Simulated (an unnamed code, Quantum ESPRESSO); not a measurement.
# Thickness dependence of 2H-CrTe2, part 7 of 9

Wanted: polarisability and band edges of 2H-CrTe2, layer by layer.

Quantum ESPRESSO 7.5; plane-wave DFT, PBE, GBRV ultrasoft pseudopotentials; geometry by the unnamed code with PAW datasets.

So far. Step 13 (Electrostatic potential, 2 layers): The slope in the vacuum is 0.100 eV/Å for an applied 0.10 V/Å, as it should be. Step 14 (Bands along a path, 2 layers: no field): Along this path the valence top lies at Γ and the conduction bottom at K.

## 16. Relaxation with the unnamed code, 3 layers

Level of this step: plane-wave DFT, PBE-D3(BJ), unnamed-code PAW (unnamed code).

System of this step: 2H-CrTe2, 3 layers, AA' stacking. The cell holds 9 atoms: 6 Te and 3 Cr. Cell: a = 3.690 Å, b = 3.690 Å, c = 33.066 Å, α = 90.0°, β = 90.0°, γ = 120.0°. It derives from CrTe2. Vacuum lies along c.

Contents of input.yaml:

```yaml
crystal:
  lattice:
    - [3.69, 0.0, 0.0]
    - [-1.845, 3.19563374, 0.0]
    - [0.0, 0.0, 33.0661309942]
  atoms:
    - { symbol: Te, position: [0.3333333333, 0.6666666667, 0.2570606159] }
    - { symbol: Cr, position: [0.0, 0.0, 0.3047737427] }
    - { symbol: Te, position: [0.3333333333, 0.6666666667, 0.3524868694] }
    - { symbol: Te, position: [0.0, 0.0, 0.4522868733] }
    - { symbol: Cr, position: [0.3333333333, 0.6666666667, 0.5] }
    - { symbol: Te, position: [0.0, 0.0, 0.5477131267] }
    - { symbol: Te, position: [0.3333333333, 0.6666666667, 0.6475131306] }
    - { symbol: Cr, position: [0.0, 0.0, 0.6952262573] }
    - { symbol: Te, position: [0.3333333333, 0.6666666667, 0.7429393841] }
kpoints:
  mp_grid: { grid: [12, 12, 1] }
hamiltonian:
  xc: pbe
  dispersion: d3bj
scf:
  occupations: { method: fermi_dirac, width: 0.05 }
  convergence: { dr2_threshold: 1.0e-08 }
efield:
  axis: 3
  dipole_correction: true
  ramp_position: 0.97
  ramp_width: 0.04
relax:
  f_tol: 0.01
  cell: { fix: [c, alpha, beta] }
output:
  write_potential: true
  write_density: true
  volumetric_format: npy
```

Launch:

```bash
$ dft run input.yaml --threads 4 --pin off --max-ram 16384MiB --backend cpu --events-out ev --progress --plain --runs-dir out
```

Numbers of over 12 decimals in the logs are rounded to 6 here.

Log:

```text
[...]
Crystal: 9 atoms, lattice volume = 389.912 Å³
Basis set: ecut = 420 eV, 7623 PW (Γ), exchange–correlation on 50×50×450 points (8 copies of the dense FFT grid, shifted against one another)
Bands: 83, of which v1, the nominal top of the filled ones, is band 69 counted from 1 (68 counted from 0)
Symmetry: 6 space group operations
k-points: 19 of 144 (time reversal used)
[...]
SCF iter   1: F=—  HF=-52017.189108 eV  |F-HF|=—  |Δ(HF+E_count)|=         —  Δρ=4.87e-3  dr2=4.09e-1  ethr=1.77e-3  p=0.000 e·Å  D=1.29e-4 V/Å  ΔV_dip=-0.00 eV  dr2_dipole=9.72e-5  V_vac-E_F(+/−)=4.60/4.60 eV  ⟨swp⟩=9.5  Hψ=6584  notcnv=0  defer=6
[...]
SCF iter  11: F=-52017.181593 eV  HF=-52017.181593 eV  |F-HF|=1.72e-8  |Δ(HF+E_count)|=   3.18e-8  Δρ=6.10e-7  dr2=1.49e-9  ethr=7.25e-12  p=-0.000 e·Å  D=-4.06e-7 V/Å  ΔV_dip=0.00 eV  dr2_dipole=1.13e-10  V_vac-E_F(+/−)=4.76/4.76 eV  ⟨swp⟩=7.9  Hψ=9169  notcnv=0
SCF 1 converged in 11 iterations: F = -52017.181593 eV  dr2 = 1.49e-9
[...]
relax step   1: F+E_penalty+E_count = -52017.18159340 eV  Δ(F+E_penalty+E_count) = +0.000e0 eV  max|allowed force component| = 7.345e-1 eV/Å  Δτ_max = 0.0000 Å  P = -2.328 GPa  Ω = 389.912 Å³  fix = [c, alpha, beta]  reactions: c +1.681 GPa  (11 SCF iters, accepted)
Crystal: 9 atoms, lattice volume = 352.875 Å³
Basis set: ecut = 420 eV, 6849 PW (Γ), exchange–correlation on 50×50×450 points (8 copies of the dense FFT grid, shifted against one another)
[...]
SCF iter  13: F=-52018.022753 eV  HF=-52018.022753 eV  |F-HF|=1.61e-8  |Δ(HF+E_count)|=   5.79e-8  Δρ=7.38e-7  dr2=1.27e-9  ethr=7.25e-12  p=-0.000 e·Å  D=-1.52e-6 V/Å  ΔV_dip=0.00 eV  dr2_dipole=2.02e-11  V_vac-E_F(+/−)=4.33/4.33 eV  ⟨swp⟩=9.0  Hψ=8881  notcnv=0
[...]
SCF 2 converged in 13 iterations: F = -52018.022753 eV  dr2 = 1.27e-9
[...]
relax step   2: F+E_penalty+E_count = -52018.02275258 eV  Δ(F+E_penalty+E_count) = -8.412e-1 eV  max|allowed force component| = 7.452e-1 eV/Å  Δτ_max = 0.1676 Å  P = -2.514 GPa  Ω = 352.875 Å³  energy of the carried Pulay correction = +4.493e-3 eV  fix = [c, alpha, beta]  reactions: c -2.144 GPa  (13 SCF iters, accepted)
Crystal: 9 atoms, lattice volume = 341.760 Å³
Basis set: ecut = 420 eV, 6639 PW (Γ), exchange–correlation on 50×50×450 points (8 copies of the dense FFT grid, shifted against one another)
[...]
SCF iter  15: F=-52017.615239 eV  HF=-52017.615239 eV  |F-HF|=4.65e-9  |Δ(HF+E_count)|=   1.90e-9  Δρ=6.00e-7  dr2=6.25e-9  ethr=7.25e-12  p=0.000 e·Å  D=2.77e-6 V/Å  ΔV_dip=-0.00 eV  dr2_dipole=2.97e-11  V_vac-E_F(+/−)=4.37/4.37 eV  ⟨swp⟩=6.9  Hψ=8597  notcnv=0
[...]
SCF 3 converged in 15 iterations: F = -52017.615239 eV  dr2 = 6.25e-9
relax step   3: F+E_penalty+E_count = -52017.61523867 eV  Δ(F+E_penalty+E_count) = +4.075e-1 eV  max|allowed force component| = 1.869e0 eV/Å  Δτ_max = 0.1949 Å  P = +11.717 GPa  Ω = 341.760 Å³  energy of the carried Pulay correction = +5.931e-3 eV  fix = [c, alpha, beta]  (15 SCF iters, rejected (line search))
[... from here on, the SCF cycles and remarks between the steps are left out ...]
relax step   4: F+E_penalty+E_count = -52018.09086950 eV  Δ(F+E_penalty+E_count) = -6.812e-2 eV  max|allowed force component| = 4.230e-1 eV/Å  Δτ_max = 0.0950 Å  P = -2.063 GPa  Ω = 354.377 Å³  energy of the carried Pulay correction = +4.303e-3 eV  fix = [c, alpha, beta]  reactions: c -1.158 GPa  (12 SCF iters, accepted)
relax step   5: F+E_penalty+E_count = -52018.12987679 eV  Δ(F+E_penalty+E_count) = -3.901e-2 eV  max|allowed force component| = 2.589e-1 eV/Å  Δτ_max = 0.0763 Å  P = -0.825 GPa  Ω = 352.347 Å³  energy of the carried Pulay correction = +4.561e-3 eV  fix = [c, alpha, beta]  reactions: c -0.108 GPa  (13 SCF iters, accepted)
relax step   6: F+E_penalty+E_count = -52018.13110693 eV  Δ(F+E_penalty+E_count) = -1.230e-3 eV  max|allowed force component| = 1.211e0 eV/Å  Δτ_max = 0.0754 Å  P = +3.160 GPa  Ω = 349.381 Å³  energy of the carried Pulay correction = +4.941e-3 eV  fix = [c, alpha, beta]  reactions: c +2.247 GPa  (14 SCF iters, accepted)
relax step   7: F+E_penalty+E_count = -52018.14624818 eV  Δ(F+E_penalty+E_count) = -1.514e-2 eV  max|allowed force component| = 1.686e-1 eV/Å  Δτ_max = 0.0089 Å  P = -0.352 GPa  Ω = 350.005 Å³  energy of the carried Pulay correction = +4.861e-3 eV  fix = [c, alpha, beta]  reactions: c -0.174 GPa  (11 SCF iters, accepted)
relax step   8: F+E_penalty+E_count = -52018.14790968 eV  Δ(F+E_penalty+E_count) = -1.661e-3 eV  max|allowed force component| = 1.201e-1 eV/Å  Δτ_max = 0.0085 Å  P = -0.156 GPa  Ω = 349.496 Å³  energy of the carried Pulay correction = +4.926e-3 eV  fix = [c, alpha, beta]  reactions: c -0.131 GPa  (11 SCF iters, accepted)
relax step   9: F+E_penalty+E_count = -52018.14849878 eV  Δ(F+E_penalty+E_count) = -5.891e-4 eV  max|allowed force component| = 1.032e-1 eV/Å  Δτ_max = 0.0053 Å  P = +0.110 GPa  Ω = 349.257 Å³  energy of the carried Pulay correction = +4.957e-3 eV  fix = [c, alpha, beta]  reactions: c +0.032 GPa  (12 SCF iters, accepted)
relax step  10: F+E_penalty+E_count = -52018.14864161 eV  Δ(F+E_penalty+E_count) = -1.428e-4 eV  max|allowed force component| = 9.660e-2 eV/Å  Δτ_max = 0.0089 Å  P = +0.084 GPa  Ω = 349.330 Å³  energy of the carried Pulay correction = +4.947e-3 eV  fix = [c, alpha, beta]  reactions: c +0.037 GPa  (11 SCF iters, accepted)
relax step  11: F+E_penalty+E_count = -52018.14876564 eV  Δ(F+E_penalty+E_count) = -1.240e-4 eV  max|allowed force component| = 8.282e-2 eV/Å  Δτ_max = 0.0093 Å  P = +0.032 GPa  Ω = 349.464 Å³  energy of the carried Pulay correction = +4.930e-3 eV  fix = [c, alpha, beta]  reactions: c +0.037 GPa  (12 SCF iters, accepted)
relax step  12: F+E_penalty+E_count = -52018.14925489 eV  Δ(F+E_penalty+E_count) = -4.893e-4 eV  max|allowed force component| = 1.847e-2 eV/Å  Δτ_max = 0.0091 Å  P = +0.004 GPa  Ω = 349.434 Å³  energy of the carried Pulay correction = +4.934e-3 eV  fix = [c, alpha, beta]  reactions: c +0.005 GPa  (10 SCF iters, accepted)
relax step  13: F+E_penalty+E_count = -52018.14920943 eV  Δ(F+E_penalty+E_count) = +4.547e-5 eV  max|allowed force component| = 3.630e-2 eV/Å  Δτ_max = 0.0033 Å  P = -0.102 GPa  Ω = 349.430 Å³  energy of the carried Pulay correction = +4.934e-3 eV  fix = [c, alpha, beta]  (9 SCF iters, rejected (line search))
relax step  14: F+E_penalty+E_count = -52018.14928404 eV  Δ(F+E_penalty+E_count) = -2.914e-5 eV  max|allowed force component| = 3.702e-3 eV/Å  Δτ_max = 0.0016 Å  P = +0.009 GPa  Ω = 349.409 Å³  energy of the carried Pulay correction = +4.937e-3 eV  fix = [c, alpha, beta]  reactions: c +0.002 GPa  (8 SCF iters, accepted)
Basis set: ecut = 420 eV, 6801 PW (Γ), exchange–correlation on 48×48×450 points (8 copies of the dense FFT grid, shifted against one another)
[...]
SCF iter   8: F=-52018.144672 eV  HF=-52018.144672 eV  |F-HF|=3.09e-9  |Δ(HF+E_count)|=   8.41e-9  Δρ=1.14e-6  dr2=2.26e-9  ethr=7.25e-12  p=0.000 e·Å  D=1.71e-6 V/Å  ΔV_dip=-0.00 eV  dr2_dipole=6.63e-11  V_vac-E_F(+/−)=4.46/4.46 eV  ⟨swp⟩=8.3  Hψ=9643  notcnv=0
[...]
SCF 15 converged in 8 iterations: F = -52018.144672 eV  dr2 = 2.26e-9
relax step  15: F+E_penalty+E_count = -52018.14467175 eV  Δ(F+E_penalty+E_count) = +4.612e-3 eV  max|allowed force component| = 4.115e-3 eV/Å  Δτ_max = 0.0000 Å  P = +0.010 GPa  Ω = 349.409 Å³  fix = [c, alpha, beta]  reactions: c +0.005 GPa  stress off target by 1.18e-2 GPa on what of the cell is left free  SCF on the basis re-selected at this cell (its energy is not comparable with the rows above)  (8 SCF iters)
[...]
dispersion: the relaxed geometry stands within reach of a switch of an atom's C6, across which e_disp changes (each atom's share, over what another start of this relaxation can change, by strains that relax.cell.fix and crystal.periodic leave, which move a neighbour at the mean distance by 0.05 Å at the most, and each atom moved with its periodic images by 0.025 Å at the most, and none along a coordinate that relax.constraints holds: site 1 (Cr), some 0.22 eV, crossed with nearer neighbours; site 4 (Cr), some 0.24 eV, crossed with nearer neighbours; site 7 (Cr), some 0.22 eV, crossed with nearer neighbours; [rest of the remark cut]
SCF converged after 8 iterations
Free energy (F): -52018.144672 eV
[...]
Internal energy: -52018.139885 eV  (E = F + TS)
E sigma→0 (E₀):  -52018.142278 eV
Entropy (-TS):   -0.004787 eV (-0.532 meV/atom)
Fermi energy:    5.622243 eV
Dipole field:    D = -0.000007 V/Å  (p = -0.000013 e·Å, saw-weighted, corrected)
Work function:   Φ+ = 4.4588 eV   Φ− = 4.4585 eV
[...]
--- Forces (eV/Å), atoms counted from 1 ---
  atom   1  Te     0.00000000    -0.00000000    -0.00167603
  atom   2  Cr     0.00000000     0.00000000    -0.00053566
  atom   3  Te    -0.00000000    -0.00000000     0.00112674
  atom   4  Te     0.00000000     0.00000000    -0.00411484
  atom   5  Cr    -0.00000000    -0.00000000    -0.00000243
  atom   6  Te    -0.00000000     0.00000000     0.00411484
  atom   7  Te     0.00000000    -0.00000000    -0.00110388
  atom   8  Cr     0.00000000     0.00000000     0.00053733
  atom   9  Te     0.00000000    -0.00000000     0.00165677
  max |Σ_I F_I| component: 2.84e-6 eV/Å
--- Stress (GPa, compression-positive) ---
        0.011812       0.000000      -0.000000
       -0.000000       0.011812      -0.000000
        0.000000      -0.000000       0.004953
  P = ⅓ Tr σ = 0.0095 GPa (0.095 kbar)
--- Band table (eV; the first three rows and the last of 19) ---
  k-point 0: bands = [... 65 lower, 4.6167, 4.8927, 5.4841, 5.5166, 8.1039, 8.1039, 8.1147, 8.1147, ... 10 higher]
  k-point 1: bands = [... 65 lower, 4.7684, 4.9008, 5.4110, 5.4957, 7.6145, 7.6467, 7.7486, 7.7526, ... 10 higher]
  k-point 2: bands = [... 65 lower, 4.7632, 4.8716, 5.1348, 5.2081, 6.8187, 6.8729, 6.9405, 7.0404, ... 10 higher]
  k-point 18: bands = [... 65 lower, 4.0116, 5.1667, 5.2279, 5.2878, 5.7679, 5.7690, 5.7716, 6.2047, ... 10 higher]
--- Relaxed structure (14 steps of the walk, 12 accepted, 1 SCFs on fresh bases) ---
[...]
cell:  # Å, volume = 349.4093 Å³
    - [3.493094, 0, 0]
    - [-1.746547, 3.025108, 0]
    - [0, 0, 33.0661309942]
  atoms:
    - { symbol: Te, position: [0.333333, 0.666667, 0.247434] }
    - { symbol: Cr, position: [-1.081152739132108e-18, -2.3864195879602713e-17, 0.299127] }
    - { symbol: Te, position: [0.333333, 0.666667, 0.350780] }
    - { symbol: Te, position: [-7.756995609714699e-19, -2.325328952328144e-17, 0.448235] }
    - { symbol: Cr, position: [0.333333, 0.666667, 0.500000] }
    - { symbol: Te, position: [7.75707339837427e-19, -2.015047572166364e-17, 0.551765] }
    - { symbol: Te, position: [0.333333, 0.666667, 0.649220] }
[...]
- { symbol: Te, position: [0.333333, 0.666667, 0.752566] }
```

The job ended after 5.6 min (4 threads of Arm Neoverse V1, shared host; peak memory 1.3 GiB; 22 min of CPU time).

Relaxation path:

| step | energy less that of the first step (eV) | largest force component (eV/Å) | pressure (GPa) | volume (Å³) |
| --- | --- | --- | --- | --- |
| 1 | 0.0000 | 0.7345 | -2.33 | 389.91 |
| 2 | -0.8412 | 0.7452 | -2.51 | 352.88 |
| 3 | -0.4336 | 1.8692 | 11.72 | 341.76 |
| 4 | -0.9093 | 0.4230 | -2.06 | 354.38 |
| 5 | -0.9483 | 0.2589 | -0.83 | 352.35 |
| 6 | -0.9495 | 1.2105 | 3.16 | 349.38 |
| 7 | -0.9647 | 0.1686 | -0.35 | 350.01 |
| 8 | -0.9663 | 0.1201 | -0.16 | 349.50 |
| 9 | -0.9669 | 0.1032 | 0.11 | 349.26 |
| 10 | -0.9670 | 0.0966 | 0.08 | 349.33 |
| 11 | -0.9672 | 0.0828 | 0.03 | 349.46 |
| 12 | -0.9677 | 0.0185 | 0.00 | 349.43 |
| 13 | -0.9676 | 0.0363 | -0.10 | 349.43 |
| 14 | -0.9677 | 0.0037 | 0.01 | 349.41 |
| 15* | -0.9631 | 0.0041 | 0.01 | 349.41 |

Relaxation steps marked * repeat the geometry before them on a plane-wave basis chosen anew for their cell, so energy and pressure can jump there. Relaxation steps 3, 13 were tried and not accepted.

| cell as run | before | after | change |
| --- | --- | --- | --- |
| a (Å) | 3.690 | 3.493 | -5.3 % |
| b (Å) | 3.690 | 3.493 | -5.3 % |

The atoms that moved most (Å, along periodic axes as changes of fractional coordinates times the final cell, across vacuum about the mean position):

| atom | dx | dy | dz | length |
| --- | --- | --- | --- | --- |
| Te1 | 0.000 | 0.000 | -0.318 | 0.318 |
| Te9 | 0.000 | 0.000 | 0.318 | 0.318 |
| Cr2 | 0.000 | 0.000 | -0.187 | 0.187 |
| Cr8 | 0.000 | 0.000 | 0.187 | 0.187 |
| Te6 | 0.000 | 0.000 | 0.134 | 0.134 |
| Te4 | 0.000 | 0.000 | -0.134 | 0.134 |
| Te3 | 0.000 | 0.000 | -0.056 | 0.056 |
| Te7 | 0.000 | 0.000 | 0.056 | 0.056 |

Read from the output:

| Item | Value |
| --- | --- |
| free energy | -52018.1447 eV |
| energy at zero smearing | -52018.1423 eV |
| smearing term TS | 0.004787 eV |
| Fermi energy | 5.622 eV |
| gap by band count | 0.2513 eV |
| dipole along the normal | -1.27e-5 e·Å |
| vacuum level at the upper face over a Fermi level inside the gap | 4.459 eV |
| vacuum level at the lower face over a Fermi level inside the gap | 4.459 eV |

## 17. Ground state, 3 layers: no field

Level of this step: plane-wave DFT, PBE, GBRV ultrasoft pseudopotentials (Quantum ESPRESSO 7.5).

Contents of n3.f0.in:

```
&control
  prefix = 'n3.f0'
  outdir = './out'
  pseudo_dir = './pseudo'
  calculation = 'scf'
  tprnfor = .true.
  tefield = .true.
  dipfield = .true.
/
&system
  ibrav = 0
  nat = 9
  ntyp = 2
  ecutwfc = 40
  ecutrho = 200
  occupations = 'smearing'
  smearing = 'fd'
  degauss = 0.004
  edir = 3
  emaxpos = 0.97
  eopreg = 0.04
  eamp = 0.0
  nbnd = 43
/
&electrons
  conv_thr = 1e-09
  mixing_beta = 0.4
  electron_maxstep = 120
  mixing_mode = 'plain'
/
ATOMIC_SPECIES
  Te  127.6000  te_pbe_v1.uspp.F.UPF
  Cr  51.9961  cr_pbe_v1.5.uspp.F.UPF
CELL_PARAMETERS angstrom
  3.49309374822613 -0.00000000000000 0.00000000000000
  -1.74654687411306 3.02510792376443 -0.00000000000000
  0.00000000000000 -0.00000000000000 33.06613099420000
ATOMIC_POSITIONS crystal
  Te  0.333333333333 0.666666666667 0.247434374647
  Cr  -0.000000000000 -0.000000000000 0.299126952017
  Te  0.333333333333 0.666666666667 0.350779940675
  Te  -0.000000000000 -0.000000000000 0.448235444769
  Cr  0.333333333333 0.666666666667 0.500000019894
  Te  0.000000000000 -0.000000000000 0.551764595860
  Te  0.333333333333 0.666666666667 0.649220014986
  Cr  0.000000000000 -0.000000000000 0.700873042379
  Te  0.333333333333 0.666666666667 0.752565614773
K_POINTS automatic
  12 12 1 0 0 0
```

Launch:

```bash
$ OMP_NUM_THREADS=1 mpirun -n 4 pw.x -nk 4 -in n3.f0.in > n3.f0.out
```

Log:

```text
[banner, memory and clock lines left out]
Program PWSCF v.7.5 starts
[...]
number of electrons       =        78.00
     number of Kohn-Sham states=           43
     kinetic-energy cutoff     =      40.0000  Ry
     charge density cutoff     =     200.0000  Ry
[...]
number of k points=    74  Fermi-Dirac smearing, width (Ry)=  0.0040
[...]
Dense  grid:   112583 G-vectors     FFT dimensions: (  30,  30, 288)
[...]
negative rho (up, down):  8.707E-03 0.000E+00
[...]
Starting wfcs are   54 randomized atomic wfcs
[...]
negative rho (up, down):  9.382E-03 0.000E+00
[...]
estimated scf accuracy    <       1.50650332 Ry
[...]
negative rho (up, down):  8.504E-03 0.000E+00
[...]
estimated scf accuracy    <       2.44678550 Ry
[...]
negative rho (up, down):  8.640E-03 0.000E+00
[...]
estimated scf accuracy    <       2.42057507 Ry
[...]
negative rho (up, down):  8.730E-03 0.000E+00
[...]
estimated scf accuracy    <       0.64322585 Ry
[...]
negative rho (up, down):  8.787E-03 0.000E+00
[...]
estimated scf accuracy    <       1.07433055 Ry
[...]
negative rho (up, down):  8.751E-03 0.000E+00
[...]
estimated scf accuracy    <       3.07941608 Ry
[...]
negative rho (up, down):  8.498E-03 0.000E+00
[...]
estimated scf accuracy    <       0.12977614 Ry
[...]
negative rho (up, down):  8.224E-03 0.000E+00
[...]
estimated scf accuracy    <       0.37560090 Ry
[...]
negative rho (up, down):  8.174E-03 0.000E+00
[...]
estimated scf accuracy    <       0.09985502 Ry
[...]
negative rho (up, down):  8.109E-03 0.000E+00
[...]
estimated scf accuracy    <       0.06295273 Ry
[...]
negative rho (up, down):  8.045E-03 0.000E+00
[...]
estimated scf accuracy    <       0.01003769 Ry
[...]
negative rho (up, down):  8.040E-03 0.000E+00
[...]
estimated scf accuracy    <       0.01316858 Ry
[...]
negative rho (up, down):  8.058E-03 0.000E+00
[...]
estimated scf accuracy    <       0.00969298 Ry
[...]
negative rho (up, down):  8.084E-03 0.000E+00
[...]
estimated scf accuracy    <       0.00524486 Ry
[...]
negative rho (up, down):  8.017E-03 0.000E+00
[...]
estimated scf accuracy    <       0.00185490 Ry
[...]
negative rho (up, down):  8.088E-03 0.000E+00
[...]
estimated scf accuracy    <       0.05136523 Ry
[...]
negative rho (up, down):  8.058E-03 0.000E+00
[...]
estimated scf accuracy    <       0.00548678 Ry
[...]
negative rho (up, down):  8.053E-03 0.000E+00
[...]
estimated scf accuracy    <       0.00034533 Ry
[...]
negative rho (up, down):  8.053E-03 0.000E+00
[...]
estimated scf accuracy    <       0.00002236 Ry
[...]
negative rho (up, down):  8.051E-03 0.000E+00
[...]
estimated scf accuracy    <       0.00000940 Ry
[...]
negative rho (up, down):  8.051E-03 0.000E+00
[...]
estimated scf accuracy    <       0.00000478 Ry
[...]
negative rho (up, down):  8.051E-03 0.000E+00
[...]
estimated scf accuracy    <       0.00000402 Ry
[...]
negative rho (up, down):  8.052E-03 0.000E+00
[...]
estimated scf accuracy    <       0.00000206 Ry
[...]
negative rho (up, down):  8.052E-03 0.000E+00
[...]
estimated scf accuracy    <       0.00000026 Ry
[...]
negative rho (up, down):  8.052E-03 0.000E+00
[...]
estimated scf accuracy    <       0.00000054 Ry
[...]
negative rho (up, down):  8.052E-03 0.000E+00
[...]
estimated scf accuracy    <       0.00000081 Ry
[...]
negative rho (up, down):  8.052E-03 0.000E+00
[...]
estimated scf accuracy    <       0.00000007 Ry
[...]
negative rho (up, down):  8.052E-03 0.000E+00
[...]
estimated scf accuracy    <       0.00000006 Ry
[...]
negative rho (up, down):  8.052E-03 0.000E+00
[...]
estimated scf accuracy    <       0.00000006 Ry
[...]
negative rho (up, down):  8.052E-03 0.000E+00
[...]
estimated scf accuracy    <       0.00000004 Ry
[...]
negative rho (up, down):  8.052E-03 0.000E+00
[...]
estimated scf accuracy    <       0.00000001 Ry
[...]
negative rho (up, down):  8.052E-03 0.000E+00
[...]
estimated scf accuracy    <       0.00000001 Ry
[...]
negative rho (up, down):  8.052E-03 0.000E+00
[...]
estimated scf accuracy    <          8.5E-09 Ry
[...]
negative rho (up, down):  8.052E-03 0.000E+00
[...]
Total length         59.9865 bohr
[...]
estimated scf accuracy    <          3.4E-09 Ry
[...]
negative rho (up, down):  8.052E-03 0.000E+00
[...]
Computed dipole along edir(3) :
        Dipole               -0.0001 Ry au,         -0.0002 Debye
        Dipole field         -0.0000 Ry au,
        Potential amp.        0.0000 Ry
        Total length         59.9865 bohr
[...]
the Fermi energy is     4.0575 ev
!    total energy              =    -685.50327797 Ry
     estimated scf accuracy    <          7.7E-10 Ry
     smearing contrib. (-TS)   =      -0.00053634 Ry
     internal energy E=F+TS    =    -685.50274163 Ry
[...]
one-electron contribution =   -4109.34641779 Ry
     hartree contribution      =    2068.91935692 Ry
     xc contribution           =    -154.19391949 Ry
     ewald contribution        =    1509.11823874 Ry
     electric field correction =       0.00000000 Ry
     convergence has been achieved in  35 iterations
     negative rho (up, down):  8.052E-03 0.000E+00
[...]
Total force =     0.012640     Total SCF correction =     0.000087
[...]
```

Hardware: 4 MPI ranks.

Numbers from this step:

- free energy: -9326.7472 eV
- energy at zero smearing: -9326.7436 eV
- Fermi energy: 4.058 eV
- dipole along the normal: -4.16e-5 e·Å
- valence top, on the run's zero: 3.965 eV
- conduction bottom, on the run's zero: 4.204 eV
- gap by band count: 0.2387 eV

## 18. Potential by pp.x, 3 layers

Contents of n3.f0.pot.in:

```
&inputpp
  prefix = 'n3.f0'
  outdir = './out'
  filplot = 'n3.f0.pot.dat'
  plot_num = 11
/
```

Launch:

```bash
$ OMP_NUM_THREADS=1 mpirun -n 4 pp.x -in n3.f0.pot.in > n3.f0.pot.out
```

Hardware: 4 MPI ranks.

This step gave:

| Quantity | Value |
| --- | --- |
| slope of the potential above | 1.97e-4 eV/Å |
| upper vacuum line continued to the top atoms, over the valence top | 4.544 eV |
| slope of the potential below | -1.21e-4 eV/Å |
| lower vacuum line continued to the bottom atoms, over the valence top | 4.543 eV |
| vacuum level at the upper face over the valence top of the mesh | 4.545 eV |
| vacuum level at the lower face over the valence top of the mesh | 4.544 eV |

(Part 7 of 9 ends here.)

[Logs are printed without paths, hosts, clocks, repeated set-up lines and the standing remarks that a program may print on its own settings, such as how far it seeks lower states.]

[Hosts, paths, dates, database ids (printed as entryN), source tags and the programs' standing remarks are cut or masked in the printed files.]

[Maps of the electrostatic potential energy from the unnamed code leave out the sawtooth potential of an applied field or a dipole correction, so their vacuum need not be flat; planar profiles and work functions include it.]
